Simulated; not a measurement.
# Simulated STM of HfGe2N4, 3 layers, AA'

Wanted: filled- and empty-state images of HfGe2N4, 3 layers, AA'.

Method: plane-wave DFT, PBE-D3(BJ), built-in PAW, in the first sound run; inputs show where later runs differ.

This is a report of a sequence of runs, with most program output left out.

## 1. Starting point

The cell holds 21 atoms: 12 N, 6 Ge and 3 Hf. Cell: a = 3.020 Å, b = 3.020 Å, c = 90.241 Å, α = 90.0°, β = 90.0°, γ = 120.0°. Vacuum lies along c.

Coordinates:

```xyz
21
Lattice="3.0200 0.0000 0.0000 -1.5100 2.6154 0.0000 0.0000 0.0000 90.2409" Properties=species:S:1:pos:R:3
N     0.0000    0.0000   30.3000
Ge    0.0000    1.7436   30.8878
N     0.0000    1.7436   32.7278
Hf    0.0000    0.0000   34.1735
N     0.0000    1.7436   35.6192
Ge    0.0000    1.7436   37.4592
N     0.0000    0.0000   38.0470
N     0.0000    1.7436   41.2470
Ge    0.0000    0.0000   41.8347
N     0.0000    0.0000   43.6747
Hf    0.0000    1.7436   45.1204
N     0.0000    0.0000   46.5662
Ge    0.0000    0.0000   48.4062
N     0.0000    1.7436   48.9939
N     0.0000    0.0000   52.1939
Ge    0.0000    1.7436   52.7817
N     0.0000    1.7436   54.6217
Hf    0.0000    0.0000   56.0674
N     0.0000    1.7436   57.5131
Ge    0.0000    1.7436   59.3531
N     0.0000    0.0000   59.9409
```

## 2. Relaxing the slab

The starting cell is a guess, so the in-plane lattice and the atoms are relaxed first, with the slab cut off from its images along the normal.

input.yaml reads:

```yaml
crystal:
  lattice:
    - [3.02, 0.0, 0.0]
    - [-1.51, 2.6153967194, 0.0]
    - [0.0, 0.0, 90.2408743473]
  atoms:
    - { symbol: "N", position: [0.0, 0.0, 0.3357680233] }
    - { symbol: Ge, position: [0.3333333333, 0.6666666667, 0.3422813038] }
    - { symbol: "N", position: [0.3333333333, 0.6666666667, 0.3626711771] }
    - { symbol: Hf, position: [0.0, 0.0, 0.3786917991] }
    - { symbol: "N", position: [0.3333333333, 0.6666666667, 0.394712421] }
    - { symbol: Ge, position: [0.3333333333, 0.6666666667, 0.4151022944] }
    - { symbol: "N", position: [0.0, 0.0, 0.4216155749] }
    - { symbol: "N", position: [0.3333333333, 0.6666666667, 0.4570762242] }
    - { symbol: Ge, position: [0.0, 0.0, 0.4635895047] }
    - { symbol: "N", position: [0.0, 0.0, 0.4839793781] }
    - { symbol: Hf, position: [0.3333333333, 0.6666666667, 0.5] }
    - { symbol: "N", position: [0.0, 0.0, 0.5160206219] }
    - { symbol: Ge, position: [0.0, 0.0, 0.5364104953] }
    - { symbol: "N", position: [0.3333333333, 0.6666666667, 0.5429237758] }
    - { symbol: "N", position: [0.0, 0.0, 0.5783844251] }
    - { symbol: Ge, position: [0.3333333333, 0.6666666667, 0.5848977056] }
    - { symbol: "N", position: [0.3333333333, 0.6666666667, 0.605287579] }
    - { symbol: Hf, position: [0.0, 0.0, 0.6213082009] }
    - { symbol: "N", position: [0.3333333333, 0.6666666667, 0.6373288229] }
    - { symbol: Ge, position: [0.3333333333, 0.6666666667, 0.6577186962] }
    - { symbol: "N", position: [0.0, 0.0, 0.6642319767] }
  periodic: [true, true, false]
kpoints:
  mp_grid: { grid: [11, 11, 1] }
hamiltonian:
  xc: pbe
  dispersion: d3bj
scf:
  occupations: { method: fermi_dirac, width: 0.05 }
  convergence: { dr2_threshold: 1.0e-09 }
relax:
  f_tol: 0.015
  max_steps: 90
  cell: {}
output:
  write_potential: true
  write_density: true
  volumetric_format: npy
```

On the command line:

```console
> dft run input.yaml --threads 4 --pin off --max-ram 12288MiB --backend cpu --events-out ev --progress --plain --runs-dir out
```

Run time: 24 min. Hardware: 4 threads of Arm Neoverse V1, shared host; peak memory 3 GiB.

Relaxation path:

```
step  energy less that of the first step (eV)  largest force component (eV/Å)  volume (Å³)
   1                                   0.0000                          4.0876       712.77
   2                                  -3.3775                          0.4124       743.65
   3                                  -3.5924                          0.2731       760.95
   4                                  -3.6473                          0.0849       762.49
   5                                  -3.6947                          0.1622       765.38
   6                                  -3.7422                          0.1169       765.85
   7                                  -3.7789                          0.0510       765.96
   8                                  -3.7903                          0.0361       766.60
   9                                  -3.7805                          0.1396       767.40
  10                                  -3.7905                          0.0017       767.15
 11*                                  -3.8789                          0.0047       767.15
  12                                  -3.8784                          0.0020       768.74
  13                                  -3.8782                          0.0004       768.98
 14*                                  -3.8801                          0.0003       768.98
```

Relaxation steps marked * repeat the geometry before them on a plane-wave basis chosen anew for their cell, so energy and pressure can jump there. Relaxation step 9 was tried and not accepted.

Forces are held to the 12 operations that the run works with; a distortion that breaks them can't arise in this run.

| cell as run | before | after | change |
| --- | --- | --- | --- |
| a (Å) | 3.020 | 3.137 | +3.9 % |
| b (Å) | 3.020 | 3.137 | +3.9 % |

The atoms that moved most (Å, along periodic axes as changes of fractional coordinates times the final cell, across vacuum about the mean position):

| atom | dx | dy | dz | length |
| --- | --- | --- | --- | --- |
| N3 | 0.000 | 0.000 | 1.304 | 1.304 |
| N19 | 0.000 | 0.000 | -1.304 | 1.304 |
| N1 | 0.000 | 0.000 | 1.286 | 1.286 |
| N21 | 0.000 | 0.000 | -1.286 | 1.286 |
| Ge2 | 0.000 | 0.000 | 1.274 | 1.274 |
| Ge20 | 0.000 | 0.000 | -1.274 | 1.274 |
| Hf4 | 0.000 | 0.000 | 1.076 | 1.076 |
| Hf18 | 0.000 | 0.000 | -1.076 | 1.076 |

Final coordinates:

```cif
data_structure
_symmetry_space_group_name_H-M 'P 1'
_symmetry_Int_Tables_number 1
_cell_length_a 3.1368
_cell_length_b 3.1368
_cell_length_c 90.2409
_cell_angle_alpha 90.000
_cell_angle_beta 90.000
_cell_angle_gamma 120.000
_cell_volume 768.98
loop_
_atom_site_label
_atom_site_type_symbol
_atom_site_fract_x
_atom_site_fract_y
_atom_site_fract_z
_atom_site_occupancy
N1 N 0.00000 0.00000 0.35001 1
Ge2 Ge 0.33333 0.66667 0.35640 1
N3 N 0.33333 0.66667 0.37712 1
Hf4 Hf 0.00000 0.00000 0.39062 1
N5 N 0.33333 0.66667 0.40411 1
Ge6 Ge 0.33333 0.66667 0.42480 1
N7 N 0.00000 0.00000 0.43101 1
N8 N 0.33333 0.66667 0.45961 1
Ge9 Ge 0.00000 0.00000 0.46581 1
N10 N 0.00000 0.00000 0.48651 1
Hf11 Hf 0.33333 0.66667 0.50000 1
N12 N 0.00000 0.00000 0.51349 1
Ge13 Ge 0.00000 0.00000 0.53419 1
N14 N 0.33333 0.66667 0.54039 1
N15 N 0.00000 0.00000 0.56899 1
Ge16 Ge 0.33333 0.66667 0.57520 1
N17 N 0.33333 0.66667 0.59589 1
Hf18 Hf 0.00000 0.00000 0.60938 1
N19 N 0.33333 0.66667 0.62288 1
Ge20 Ge 0.33333 0.66667 0.64360 1
N21 N 0.00000 0.00000 0.64999 1
```

The lattice constant a goes from 3.020 to 3.137 Å.

## 3. Images and spectra

This step: plane-wave DFT, PBE-D3(BJ), built-in PAW; Tersoff-Hamann images.

In the Tersoff-Hamann model the current follows the density of the states between the Fermi level and the bias, at the tip's place. That density is a faint tail, so the mesh is dense, empty bands are added and converged tightly, and narrow windows give the spectrum.

The cell differs from the one that the last finished run ended in (c 90.241 → 44.070 Å).

input.yaml reads:

```yaml
crystal:
  lattice:
    - [3.1368191531, 0.0, 0.0]
    - [-1.5684095766, 2.7165650737, 0.0]
    - [0.0, 0.0, 44.0696588698]
  atoms:
    - { symbol: "N", position: [0.0, 0.0, 0.1928764646] }
    - { symbol: Ge, position: [0.3333333333, 0.6666666667, 0.205951449] }
    - { symbol: "N", position: [0.3333333333, 0.6666666667, 0.2483788673] }
    - { symbol: Hf, position: [0.0, 0.0, 0.2760173976] }
    - { symbol: "N", position: [0.3333333333, 0.6666666667, 0.3036380988] }
    - { symbol: Ge, position: [0.3333333333, 0.6666666667, 0.3460211765] }
    - { symbol: "N", position: [0.0, 0.0, 0.3587354935] }
    - { symbol: "N", position: [0.3333333333, 0.6666666667, 0.4172887061] }
    - { symbol: Ge, position: [0.0, 0.0, 0.4299939438] }
    - { symbol: "N", position: [0.0, 0.0, 0.4723781533] }
    - { symbol: Hf, position: [0.3333333333, 0.6666666667, 0.5] }
    - { symbol: "N", position: [0.0, 0.0, 0.5276218467] }
    - { symbol: Ge, position: [0.0, 0.0, 0.5700060562] }
    - { symbol: "N", position: [0.3333333333, 0.6666666667, 0.5827112939] }
    - { symbol: "N", position: [0.0, 0.0, 0.6412645065] }
    - { symbol: Ge, position: [0.3333333333, 0.6666666667, 0.6539788235] }
    - { symbol: "N", position: [0.3333333333, 0.6666666667, 0.6963619012] }
    - { symbol: Hf, position: [0.0, 0.0, 0.7239826024] }
    - { symbol: "N", position: [0.3333333333, 0.6666666667, 0.7516211327] }
    - { symbol: Ge, position: [0.3333333333, 0.6666666667, 0.794048551] }
    - { symbol: "N", position: [0.0, 0.0, 0.8071235354] }
kpoints:
  mp_grid: { grid: [24, 24, 1] }
hamiltonian:
  xc: pbe
  dispersion: d3bj
scf:
  occupations: { method: fermi_dirac, width: 0.05 }
  convergence: { dr2_threshold: 1.0e-09 }
  n_extra_bands: 31
efield:
  axis: 3
  dipole_correction: true
  ramp_position: 0.97
  ramp_width: 0.06
output:
  band_densities:
    - { e_range: [-0.8, 0] }
    - { e_range: [-2.0, 0] }
    - { e_range: [-3.0, 0] }
    - { e_range: [0, 0.8] }
    - { e_range: [0, 2.0] }
    - { e_range: [0, 3.0] }
    - { e_range: [-3.0, -2.8] }
    - { e_range: [-2.8, -2.6] }
    - { e_range: [-2.6, -2.4] }
    - { e_range: [-2.4, -2.2] }
    - { e_range: [-2.2, -2.0] }
    - { e_range: [-2.0, -1.8] }
    - { e_range: [-1.8, -1.6] }
    - { e_range: [-1.6, -1.4] }
    - { e_range: [-1.4, -1.2] }
    - { e_range: [-1.2, -1.0] }
    - { e_range: [-1.0, -0.8] }
    - { e_range: [-0.8, -0.6] }
    - { e_range: [-0.6, -0.4] }
    - { e_range: [-0.4, -0.2] }
    - { e_range: [-0.2, 0.0] }
    - { e_range: [0.0, 0.2] }
    - { e_range: [0.2, 0.4] }
    - { e_range: [0.4, 0.6] }
    - { e_range: [0.6, 0.8] }
    - { e_range: [0.8, 1.0] }
    - { e_range: [1.0, 1.2] }
    - { e_range: [1.2, 1.4] }
    - { e_range: [1.4, 1.6] }
    - { e_range: [1.6, 1.8] }
    - { e_range: [1.8, 2.0] }
    - { e_range: [2.0, 2.2] }
    - { e_range: [2.2, 2.4] }
    - { e_range: [2.4, 2.6] }
    - { e_range: [2.6, 2.8] }
    - { e_range: [2.8, 3.0] }
  band_residual_tolerance: 0.0001
  dos: { projected: true, e_range: [-5, 4] }
  write_potential: true
  write_density: true
  volumetric_format: npy
```

Elapsed: 3.9 min, on 4 threads; peak memory 3.6 GiB; 15 min of CPU time.

This step gave:

```yaml
dipole_along_the_normal: -3.60e-6 e·Å
decay_constant_at_minus_0p8_v: 1.290 Å⁻¹
decay_constant_at_minus_2_v: 1.499 Å⁻¹
decay_constant_at_minus_3_v: 1.509 Å⁻¹
decay_constant_at_plus_0p8_v: 1.121 Å⁻¹
decay_constant_at_plus_2_v: 1.095 Å⁻¹
decay_constant_at_plus_3_v: 0.9857 Å⁻¹
```

Tip height over the top atom over a1 and a2. Constant current at the density 9.086e-07 e/Å^3, sample bias +0.8 V.

Ten even steps from '_' (2.969 Å) to '@' (3.034 Å):
```
______..::--====++************++====--::..______
____..::--==++++**##########**++++==--::..______
....::--==++****####%%%%####****++==--::....____
..::--==++****##%%%%%%%%%%##****++==--::........
::--==++**####%%%%@@@@%%%%####**++==--::::....::
--==++****##%%@@@@@@@@@@%%##****++==--::::::::::
====++**##%%@@@@@@@@@@@@%%##**++====--::::::::--
==++**##%%%%@@@@@@@@@@%%%%##**++====----::----==
++**####%%@@@@@@@@@@@@%%####**++==------------==
++**##%%%%@@@@@@@@@@%%%%##**++====----------====
****##%%%%%%@@@@%%%%%%##****++====--------====++
****####%%%%%%%%%%####****++====----------====++
****################****++======--------======++
++********##********++++======----------======++
++++++********++++++========------------========
====++++++++++==========------------------======
==================----------------------------==
------------------------------------------------
::::::::::::::::----------------------------::::
..........::::::::--------======--------::::::::
..____......::::------============------::::....
________....::::----==============----::::....__
________..::::--======++++++++======--::::..____
______....::--====++++******++++====--::....____
```
Columns: a1 from 0 to 0.958; rows upwards: a2 from 0 to 0.958.

Tip height over the top atom over a1 and a2. Constant current at the density 2.426e-05 e/Å^3, sample bias +2 V.

Ten even steps from '_' (2.94 Å) to '@' (3.04 Å):
```
************************************************
**************##################****************
**********########%%%%%%%%########**************
********####%%%%%%%%%%%%%%%%%%####**********++**
******####%%%%%%@@@@@@@@%%%%%%####******++++++++
++****##%%%%@@@@@@@@@@@@@@%%%%##****++++++++++++
++**####%%%%@@@@@@@@@@@@%%%%####**++++========++
++**####%%@@@@@@@@@@@@@@%%####**++++==========++
++**##%%%%@@@@@@@@@@@@%%%%##**++====--------====
++**##%%%%@@@@@@@@@@%%%%##**++==----::::::----==
++**##%%%%@@@@@@@@%%%%##**++==----::::::::----==
++**##%%%%%%@@%%%%%%##**++==--::::......::::--==
++**####%%%%%%%%####**++==--::....____....::--==
++**####%%%%%%####**++==--::....______....::--==
++**############**++==--::....________....::--==
++****######****++==----::..__________..::----==
++************++++==--::..____________..::--==++
++**********++++==--::::..__________..::::--==++
************++====--::::............::::--====++
**********++++====--::::::......::::::--====++++
**********++++====------::::::::------====++++**
********++++++======--------------======++++++**
**********++++++++================++++++++******
************++++++++++++++++++++++++++**********
```
Columns: a1 from 0 to 0.958; rows upwards: a2 from 0 to 0.958.

Tip height over the top atom over a1 and a2. Constant current at the density 1.045e-04 e/Å^3, sample bias -3 V.

Ten even steps from '_' (2.88 Å) to '@' (3.15 Å):
```
@@@@@@%%%%##**++--::::....::::--++**##%%%%@@@@@@
@@@@%%%%##**++==--::......::--==++**##%%%%@@@@@@
@@%%%%##**++==--::........::--==++**##%%%%@@@@@@
%%%%##**++==--::....__....::--==++**##%%%%%%%%%%
####**++==--::....____....::--==++**####%%%%%%%%
****++==--::....______....::--==++****##########
++++==--::....________....::--==++++************
==----::....__________....::----==++++++++++++++
--::::....____________....::::----============--
::::....______________....::::::--------------::
............................::::::::::::::::::::
................................................
..::::::::::::::::::::..........................
::::--------------::::::....______________....::
----============----::::....____________....::::
==++++++++++++++==----::....__________....::----
++************++++==--::....________....::--==++
**##########****++==--::....______....::--==++**
##%%%%%%%%####**++==--::....____....::--==++**##
%%%%%%%%%%%%##**++==--::....__....::--==++**##%%
@@@@@@@@%%%%##**++==--::........::--==++**##%%%%
@@@@@@@@%%%%##**++==--::......::--==++**##%%%%@@
@@@@@@@@%%%%##**++--::::....::::--++**##%%%%@@@@
@@@@@@@@%%##**++==--::......::--==++**##%%@@@@@@
```
Columns: a1 from 0 to 0.958; rows upwards: a2 from 0 to 0.958.

Tip height over the top atom over a1 and a2. Constant current at the density 1.125e-06 e/Å^3, sample bias -3 V.

Values in Å, 12 rows by 16 columns, each cell a mean:
```
4.551 4.546 4.535 4.523 4.507 4.495 4.483 4.478 4.479 4.486 4.499 4.512 4.528 4.539 4.548 4.552
4.540 4.532 4.520 4.508 4.492 4.482 4.474 4.474 4.479 4.488 4.503 4.515 4.529 4.538 4.544 4.544
4.522 4.514 4.501 4.490 4.478 4.472 4.469 4.471 4.479 4.489 4.502 4.513 4.523 4.528 4.531 4.529
4.503 4.495 4.484 4.476 4.469 4.466 4.467 4.471 4.479 4.487 4.498 4.505 4.512 4.514 4.514 4.510
4.486 4.481 4.475 4.471 4.468 4.467 4.469 4.473 4.479 4.484 4.490 4.494 4.497 4.498 4.496 4.492
4.479 4.477 4.476 4.475 4.475 4.474 4.476 4.477 4.479 4.480 4.482 4.483 4.483 4.483 4.482 4.481
4.483 4.485 4.487 4.488 4.487 4.486 4.484 4.481 4.479 4.477 4.474 4.474 4.474 4.475 4.478 4.480
4.497 4.501 4.504 4.505 4.502 4.498 4.492 4.486 4.479 4.474 4.470 4.470 4.473 4.477 4.484 4.490
4.515 4.520 4.522 4.520 4.515 4.508 4.497 4.488 4.478 4.473 4.471 4.473 4.479 4.487 4.499 4.507
4.535 4.538 4.537 4.532 4.523 4.513 4.499 4.489 4.479 4.475 4.476 4.481 4.492 4.503 4.517 4.526
4.548 4.549 4.544 4.537 4.524 4.512 4.497 4.487 4.479 4.478 4.484 4.492 4.507 4.519 4.534 4.542
4.554 4.552 4.544 4.534 4.518 4.505 4.491 4.483 4.479 4.482 4.492 4.504 4.520 4.532 4.545 4.551
```
Columns: a1 from 0 to 0.958; rows upwards: a2 from 0 to 0.958.

(Part 1 of 3 ends here.)

[Logs are printed without paths, hosts, clocks, repeated set-up lines and the standing remarks that a program may print on its own settings, such as how far it seeks lower states.]

[Hosts, paths, dates, database ids (printed as entryN), source tags and the programs' standing remarks are cut or masked in the printed files.]
